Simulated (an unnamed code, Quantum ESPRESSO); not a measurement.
# Ga2S2, 1 layer in a field-effect set-up, part 2 of 8

Wanted: induced charge and band edges of Ga2S2, 1 layer beside a charged plate.

Quantum ESPRESSO 7.5; plane-wave DFT, PBE, GBRV ultrasoft pseudopotentials; geometry by the unnamed code with PAW datasets.

So far: Set-up; Relaxation with the unnamed code.

## (3) Self-consistent run: neutral sheet, no gate

The neutral sheet is the reference for densities and bands.

Level of this step: plane-wave DFT, PBE, GBRV ultrasoft pseudopotentials (Quantum ESPRESSO 7.5).

Input file g0.in:

```
&control
  prefix = 'g0'
  outdir = './out'
  pseudo_dir = './pseudo'
  calculation = 'scf'
  tprnfor = .true.
  tefield = .true.
  dipfield = .true.
/
&system
  ibrav = 0
  nat = 4
  ntyp = 2
  ecutwfc = 40
  ecutrho = 200
  occupations = 'smearing'
  smearing = 'fd'
  degauss = 0.004
  edir = 3
  emaxpos = 0.207375
  eopreg = 0.01
  eamp = 0.0
  nbnd = 31
/
&electrons
  conv_thr = 1e-07
  mixing_beta = 0.4
  electron_maxstep = 120
  mixing_mode = 'local-TF'
/
ATOMIC_SPECIES
  S   32.0600  s_pbe_v1.4.uspp.F.UPF
  Ga  69.7230  ga_pbe_v1.4.uspp.F.UPF
CELL_PARAMETERS angstrom
  3.62852698757471 0.00000000000000 0.00000000000000
  -1.81426349378735 3.14239654955712 0.00000000000000
  0.00000000000000 0.00000000000000 26.43875161040000
ATOMIC_POSITIONS crystal
  S   0.333333333333 0.666666666667 0.412287216718
  Ga  -0.000000000000 -0.000000000000 0.453264901678
  Ga  0.000000000000 -0.000000000000 0.546734842657
  S   0.333333333333 0.666666666667 0.587713038947
K_POINTS automatic
  12 12 1 0 0 0
```

Command:

```console
OMP_NUM_THREADS=1 mpirun -n 4 pw.x -nk 4 -in g0.in > g0.out
```

Output:

```text
Program PWSCF v.7.5 starts
[citation notice left out]

     Parallel version (MPI & OpenMP), running on       4 processor cores
     Number of MPI processes:                 4
     Threads/MPI process:                     1

     MPI processes distributed on     1 nodes
[...]
Current dimensions of program PWSCF are:
     Max number of different atomic species (ntypx) = 10
     Max number of k-points (npk) =  40000
     Max angular momentum in pseudopotentials (lmaxx) =  4
     Presently no symmetry can be used with electric field

     K-points division:     npool     =       4
     Subspace diagonalization in iterative solution of the eigenvalue problem:
     a serial algorithm will be used

     G-vector sticks info
     --------------------
     sticks:   dense  smooth     PW     G-vecs:    dense   smooth      PW
     Sum         649     511    163                97389    69495   12961

     Using Slab Decomposition

     bravais-lattice index     =            0
     lattice parameter (alat)  =       6.8569  a.u.
     unit-cell volume          =    2034.3651 (a.u.)^3
     number of atoms/cell      =            4
     number of atomic types    =            2
     number of electrons       =        50.00
     number of Kohn-Sham states=           31
     kinetic-energy cutoff     =      40.0000  Ry
     charge density cutoff     =     200.0000  Ry
     scf convergence threshold =      1.0E-07
     mixing beta               =       0.4000
     number of iterations used =            8  local-TF  mixing
     Exchange-correlation=  SLA  PW   PBX  PBC
                           (   1   4   3   4   0   0   0)

     celldm(1)=   6.856922  celldm(2)=   0.000000  celldm(3)=   0.000000
     celldm(4)=   0.000000  celldm(5)=   0.000000  celldm(6)=   0.000000

     crystal axes: (cart. coord. in units of alat)
               a(1) = (   1.000000   0.000000   0.000000 )
               a(2) = (  -0.500000   0.866025   0.000000 )
               a(3) = (   0.000000   0.000000   7.286359 )

     reciprocal axes: (cart. coord. in units 2 pi/alat)
               b(1) = (  1.000000  0.577350 -0.000000 )
               b(2) = (  0.000000  1.154701  0.000000 )
               b(3) = (  0.000000 -0.000000  0.137243 )

     PseudoPot. # 1 for S  read from file:
     ./pseudo/s_pbe_v1.4.uspp.F.UPF
     Pseudo is Ultrasoft + core correction, Zval =  6.0
     Generated by new atomic code, or converted to UPF format
     Using radial grid of  907 points,  6 beta functions with:
                l(1) =   0
                l(2) =   0
                l(3) =   1
                l(4) =   1
                l(5) =   2
                l(6) =   2
     Q(r) pseudized with  8 coefficients,  rinner =    1.300   1.300   1.300
                                                       1.300   1.300

     PseudoPot. # 2 for Ga read from file:
     ./pseudo/ga_pbe_v1.4.uspp.F.UPF
     Pseudo is Ultrasoft + core correction, Zval = 19.0
     Generated by new atomic code, or converted to UPF format
     Using radial grid of  871 points,  6 beta functions with:
                l(1) =   0
                l(2) =   0
                l(3) =   1
                l(4) =   1
                l(5) =   2
                l(6) =   2
     Q(r) pseudized with  8 coefficients,  rinner =    1.250   1.250   1.250
                                                       1.250   1.250

     atomic species   valence    mass     pseudopotential
     S                 6.00    32.06000     S ( 1.00)
     Ga               19.00    69.72300     Ga( 1.00)

     No symmetry found

   Cartesian axes

     site n.     atom                  positions (alat units)
         1        S      tau(   1) = (  -0.0000000   0.5773503   3.0040728  )
         2        Ga     tau(   2) = (   0.0000000   0.0000000   3.3026510  )
         3        Ga     tau(   3) = (   0.0000000   0.0000000   3.9837065  )
         4        S      tau(   4) = (  -0.0000000   0.5773503   4.2822884  )

     number of k points=    74  Fermi-Dirac smearing, width (Ry)=  0.0040
                       cart. coord. in units 2pi/alat
        k(    1) = (   0.0000000   0.0000000   0.0000000), wk =   0.0138889
        k(    2) = (   0.0000000   0.0962250   0.0000000), wk =   0.0277778
        k(    3) = (   0.0000000   0.1924501   0.0000000), wk =   0.0277778
        k(    4) = (   0.0000000   0.2886751   0.0000000), wk =   0.0277778
        k(    5) = (   0.0000000   0.3849002   0.0000000), wk =   0.0277778
        k(    6) = (   0.0000000   0.4811252   0.0000000), wk =   0.0277778
        k(    7) = (   0.0000000  -0.5773503   0.0000000), wk =   0.0138889
        k(    8) = (   0.0833333   0.0481125   0.0000000), wk =   0.0277778
        k(    9) = (   0.0833333   0.1443376   0.0000000), wk =   0.0277778
        k(   10) = (   0.0833333   0.2405626   0.0000000), wk =   0.0277778
[...]
k(   74) = (  -0.5000000  -0.8660254   0.0000000), wk =   0.0138889

     Dense  grid:    97389 G-vectors     FFT dimensions: (  32,  32, 225)

     Smooth grid:    69495 G-vectors     FFT dimensions: (  27,  27, 216)

     Initial potential from superposition of free atoms

     starting charge      47.9999, renormalised to      50.0000

     negative rho (up, down):  3.187E-03 0.000E+00

     Adding external electric field

     Computed dipole along edir(3) :
        Dipole               -0.0000 Ry au,         -0.0000 Debye
        Dipole field         -0.0000 Ry au,

        Potential amp.        0.0000 Ry
        Total length         49.4624 bohr

     Starting wfcs are   32 randomized atomic wfcs

     Self-consistent Calculation

     iteration #  1     ecut=    40.00 Ry     beta= 0.40
     Davidson diagonalization with overlap
     ethr =  1.00E-02,  avg # of iterations =  5.5

     negative rho (up, down):  5.046E-03 0.000E+00

     Adding external electric field

     Computed dipole along edir(3) :
        Dipole                0.1091 Ry au,          0.2773 Debye
        Dipole field          0.0007 Ry au,

        Potential amp.       -0.0667 Ry
        Total length         49.4624 bohr

     total energy              =    -878.92778748 Ry
     estimated scf accuracy    <       9.00494146 Ry

     iteration #  2     ecut=    40.00 Ry     beta= 0.40
[...]
total energy              =    -879.07077182 Ry
     estimated scf accuracy    <       0.00002786 Ry

     iteration # 15     ecut=    40.00 Ry     beta= 0.40
[...]
negative rho (up, down):  9.017E-04 0.000E+00

[...]
Dipole                0.0017 Ry au,          0.0044 Debye
[...]
total energy              =    -879.07075120 Ry
     estimated scf accuracy    <       0.00001206 Ry

     iteration # 16     ecut=    40.00 Ry     beta= 0.40
[...]
negative rho (up, down):  5.806E-04 0.000E+00

[...]
Dipole               -0.0015 Ry au,         -0.0038 Debye
[...]
total energy              =    -879.07075935 Ry
     estimated scf accuracy    <       0.00000406 Ry

     iteration # 17     ecut=    40.00 Ry     beta= 0.40
[...]
c_bands:  1 eigenvalues not converged
     c_bands:  1 eigenvalues not converged
[...]
negative rho (up, down):  5.364E-04 0.000E+00

[...]
Dipole               -0.0017 Ry au,         -0.0043 Debye
[...]
total energy              =    -879.07075877 Ry
     estimated scf accuracy    <       0.00000233 Ry

     iteration # 18     ecut=    40.00 Ry     beta= 0.40
[...]
negative rho (up, down):  5.298E-04 0.000E+00

[...]
Dipole               -0.0007 Ry au,         -0.0017 Debye
[...]
total energy              =    -879.07075915 Ry
     estimated scf accuracy    <       0.00000073 Ry

     iteration # 19     ecut=    40.00 Ry     beta= 0.40
[...]
negative rho (up, down):  5.460E-04 0.000E+00

[...]
Dipole                0.0009 Ry au,          0.0022 Debye
[...]
total energy              =    -879.07075924 Ry
     estimated scf accuracy    <       0.00000053 Ry

     iteration # 20     ecut=    40.00 Ry     beta= 0.40
[...]
negative rho (up, down):  5.258E-04 0.000E+00

[...]
Dipole                0.0008 Ry au,          0.0021 Debye
[...]
total energy              =    -879.07075923 Ry
     estimated scf accuracy    <       0.00000035 Ry

     iteration # 21     ecut=    40.00 Ry     beta= 0.40
[...]
negative rho (up, down):  4.873E-04 0.000E+00

[...]
Dipole               -0.0001 Ry au,         -0.0002 Debye
[...]
total energy              =    -879.07075920 Ry
     estimated scf accuracy    <       0.00000021 Ry

     iteration # 22     ecut=    40.00 Ry     beta= 0.40
[...]
negative rho (up, down):  4.789E-04 0.000E+00

[...]
Dipole               -0.0005 Ry au,         -0.0012 Debye
[...]
total energy              =    -879.07075922 Ry
     estimated scf accuracy    <       0.00000012 Ry

     iteration # 23     ecut=    40.00 Ry     beta= 0.40
[...]
negative rho (up, down):  4.917E-04 0.000E+00

[...]
Dipole               -0.0007 Ry au,         -0.0019 Debye
[...]
End of self-consistent calculation

          k = 0.0000 0.0000 0.0000 (  8609 PWs)   bands (ev):

   -96.2624 -96.2624 -96.2607 -96.2607 -96.2246 -96.2116 -16.8655 -16.7349
   -16.7349 -16.6797 -16.6797 -16.6566 -16.6566 -16.5936 -16.5156 -16.5156
   -15.9151 -15.6237  -8.5751  -5.9062  -3.5626  -3.5626  -3.4671  -3.4671
    -2.7462  -0.2759   0.8178   2.6132   2.6132   3.1324   3.1570

          k = 0.0000 0.0962 0.0000 (  8608 PWs)   bands (ev):

   -96.2625 -96.2624 -96.2608 -96.2607 -96.2245 -96.2115 -16.8696 -16.7541
   -16.7329 -16.7219 -16.6757 -16.6585 -16.6548 -16.5722 -16.5160 -16.5057
   -15.8228 -15.5459  -8.5288  -5.9073  -4.0534  -3.9304  -3.6703  -3.5625
    -2.6770   0.1224   1.1921   2.2838   2.7455   3.1802   3.2742

          k = 0.0000 0.1925 0.0000 (  8650 PWs)   bands (ev):

   -96.2627 -96.2625 -96.2610 -96.2608 -96.2245 -96.2114 -16.8889 -16.7883
   -16.7840 -16.7285 -16.6646 -16.6636 -16.6486 -16.5608 -16.5173 -16.4769
   -15.5727 -15.3258  -8.4262  -6.0577  -4.9846  -4.6853  -3.9399  -3.8039
    -2.6452   0.6817   1.1458   2.4558   3.0281   3.0550   3.5568

          k = 0.0000 0.2887 0.0000 (  8702 PWs)   bands (ev):

   -96.2629 -96.2627 -96.2612 -96.2610 -96.2245 -96.2115 -16.9259 -16.8469
   -16.7958 -16.7246 -16.6705 -16.6495 -16.6379 -16.5622 -16.5189 -16.4465
   -15.2128 -14.9999  -8.4131  -6.7322  -5.7765  -4.9058  -4.2641  -4.0978
    -2.7547   0.5058   0.7332   2.8147   2.8534   3.2355   3.9527

          k = 0.0000 0.3849 0.0000 (  8702 PWs)   bands (ev):

   -96.2630 -96.2627 -96.2615 -96.2609 -96.2245 -96.2114 -16.9632 -16.8907
   -16.7961 -16.7228 -16.6773 -16.6344 -16.6249 -16.5664 -16.5203 -16.4229
   -14.8040 -14.6286  -8.7099  -7.6135  -6.0339  -4.7498  -4.5512  -4.3606
    -3.0861   0.0714   0.4335   2.4821   2.5619   3.2792   4.5410

          k = 0.0000 0.4811 0.0000 (  8698 PWs)   bands (ev):

   -96.2630 -96.2628 -96.2614 -96.2610 -96.2245 -96.2114 -16.9886 -16.9175
   -16.7942 -16.7224 -16.6823 -16.6235 -16.6144 -16.5698 -16.5213 -16.4081
   -14.4499 -14.3116  -9.1661  -8.2897  -5.8305  -4.7434  -4.5511  -4.5376
    -3.5602  -0.1126   0.1388   2.1105   2.2817   3.2443   5.0247

[...]
the Fermi energy is    -1.3606 ev

!    total energy              =    -879.07075921 Ry
     estimated scf accuracy    <       0.00000007 Ry
     smearing contrib. (-TS)   =      -0.00000000 Ry
     internal energy E=F+TS    =    -879.07075921 Ry

     The total energy is F=E-TS. E is the sum of the following terms:
     one-electron contribution =   -4751.48063820 Ry
     hartree contribution      =    2375.75218845 Ry
     xc contribution           =    -113.95353099 Ry
     ewald contribution        =    1610.61122153 Ry
     electric field correction =       0.00000000 Ry

     convergence has been achieved in  23 iterations

     negative rho (up, down):  4.917E-04 0.000E+00

     Forces acting on atoms (cartesian axes, Ry/au):

     atom    1 type  1   force =    -0.00000078    0.00000025   -0.00027316
     atom    2 type  2   force =     0.00000015   -0.00000050   -0.00003192
     atom    3 type  2   force =     0.00000140    0.00000012   -0.00094357
     atom    4 type  1   force =    -0.00000078    0.00000013    0.00124865

     Total force =     0.001589     Total SCF correction =     0.002316
     SCF correction compared to forces is large: reduce conv_thr to get better values

[...]
=------------------------------------------------------------------------------=
   JOB DONE.
=------------------------------------------------------------------------------=
```

This step gave:

| Quantity | Value |
| --- | --- |
| free energy | -11960.3670 eV |
| Fermi energy | -1.361 eV |
| dipole along the normal | -3.96e-4 e·Å |
| valence top, on the run's zero | -2.640 eV |
| conduction bottom, on the run's zero | -0.2759 eV |
| gap by band count | 2.364 eV |

The run needed 23 iterations to bring the estimated error under 1e-07 Ry.

## (4) Density by pp.x

The density shows how far the electrons spill into the vacuum.

Input file g0.rho.in:

```
&inputpp
  prefix = 'g0'
  outdir = './out'
  filplot = 'g0.rho.dat'
  plot_num = 0
/
```

Command:

```console
OMP_NUM_THREADS=1 mpirun -n 4 pp.x -in g0.rho.in > g0.rho.out
```

Output:

```text
[banner, memory and clock lines left out]
Program POST-PROC v.7.5 starts

          URL

     ./out/g0.save/

     IMPORTANT: XC functional enforced from input :
     Exchange-correlation= PBE
                           (   1   4   3   4   0   0   0)
     Any further DFT definition will be discarded
     Please, verify this is what you really want

     negative rho (up, down):  4.917E-04 0.000E+00

     Adding external electric field

     Computed dipole along edir(3) :
        Dipole               -0.0007 Ry au,         -0.0019 Debye
        Dipole field         -0.0000 Ry au,

        Potential amp.        0.0005 Ry
        Total length         49.4624 bohr

     Calling punch_plot, plot_num =   0
     Writing data to file  g0.rho.dat
     Message from routine chdens:
     namelist plot not found or invalid, exiting
```

Numbers from this step:

* electrons by integration: 50.00 e

Mean over planes. The valence density, planar mean by z:

| z (Å) | valence density, planar mean (e/Å³) |
| --- | --- |
| 7 | 1.4e-5 |
| 8 | 2.8e-4 |
| 9 | 0.00603 |
| 10 | 0.126 |
| 11 | 0.394 |
| 12 | 2.54 |
| 13 | 0.115 |
| 14 | 0.491 |
| 15 | 0.570 |
| 16 | 0.291 |
| 17 | 0.0239 |
| 18 | 0.00106 |
| 19 | 5.2e-5 |

Valence density in the ca plane at fractional y = 0.667, with atoms of S within 0.2 Å of it. It is the smooth field of the valence electrons, not physical close to the nuclei.

Ten even steps from '0' (0.0 e/Å³) to '9' (1.0 e/Å³), each cell a mean:
```
00000000000000000000011221111122211000000000
00000000000000000000011221111122110000000000
00000000000000000001122211100112222100000000
00000000000000000013565321000012566420000000
00000000000000000037989621000014898941000000
00000000000000000149788731000025978972000000
00000000000000000149879721000014987962000000
00000000000000000025898421000013698631000000
00000000000000000001333221000112333210000000
```
Columns run along c (16.0 Å, from fractional 0.13 to 0.74 of the cell), rows up along a (3.6 Å). Atoms in or near the plane, at fractional coordinates: S at (0.41, 0.33), S at (0.59, 0.33).

## (5) Electrostatic potential

The neutral sheet's potential is written as the reference.

Input file g0.pot.in:

```
&inputpp
  prefix = 'g0'
  outdir = './out'
  filplot = 'g0.pot.dat'
  plot_num = 11
/
```

Command:

```console
OMP_NUM_THREADS=1 mpirun -n 4 pp.x -in g0.pot.in > g0.pot.out
```

(Continued in part 3 of 8.)

[Logs are printed without paths, hosts, clocks, repeated set-up lines and the standing remarks that a program may print on its own settings, such as how far it seeks lower states.]

[Hosts, paths, dates, database ids (printed as entryN), source tags and the programs' standing remarks are cut or masked in the printed files.]

[Maps of the electrostatic potential energy from the unnamed code leave out the sawtooth potential of an applied field or a dipole correction, so their vacuum need not be flat; planar profiles and work functions include it.]
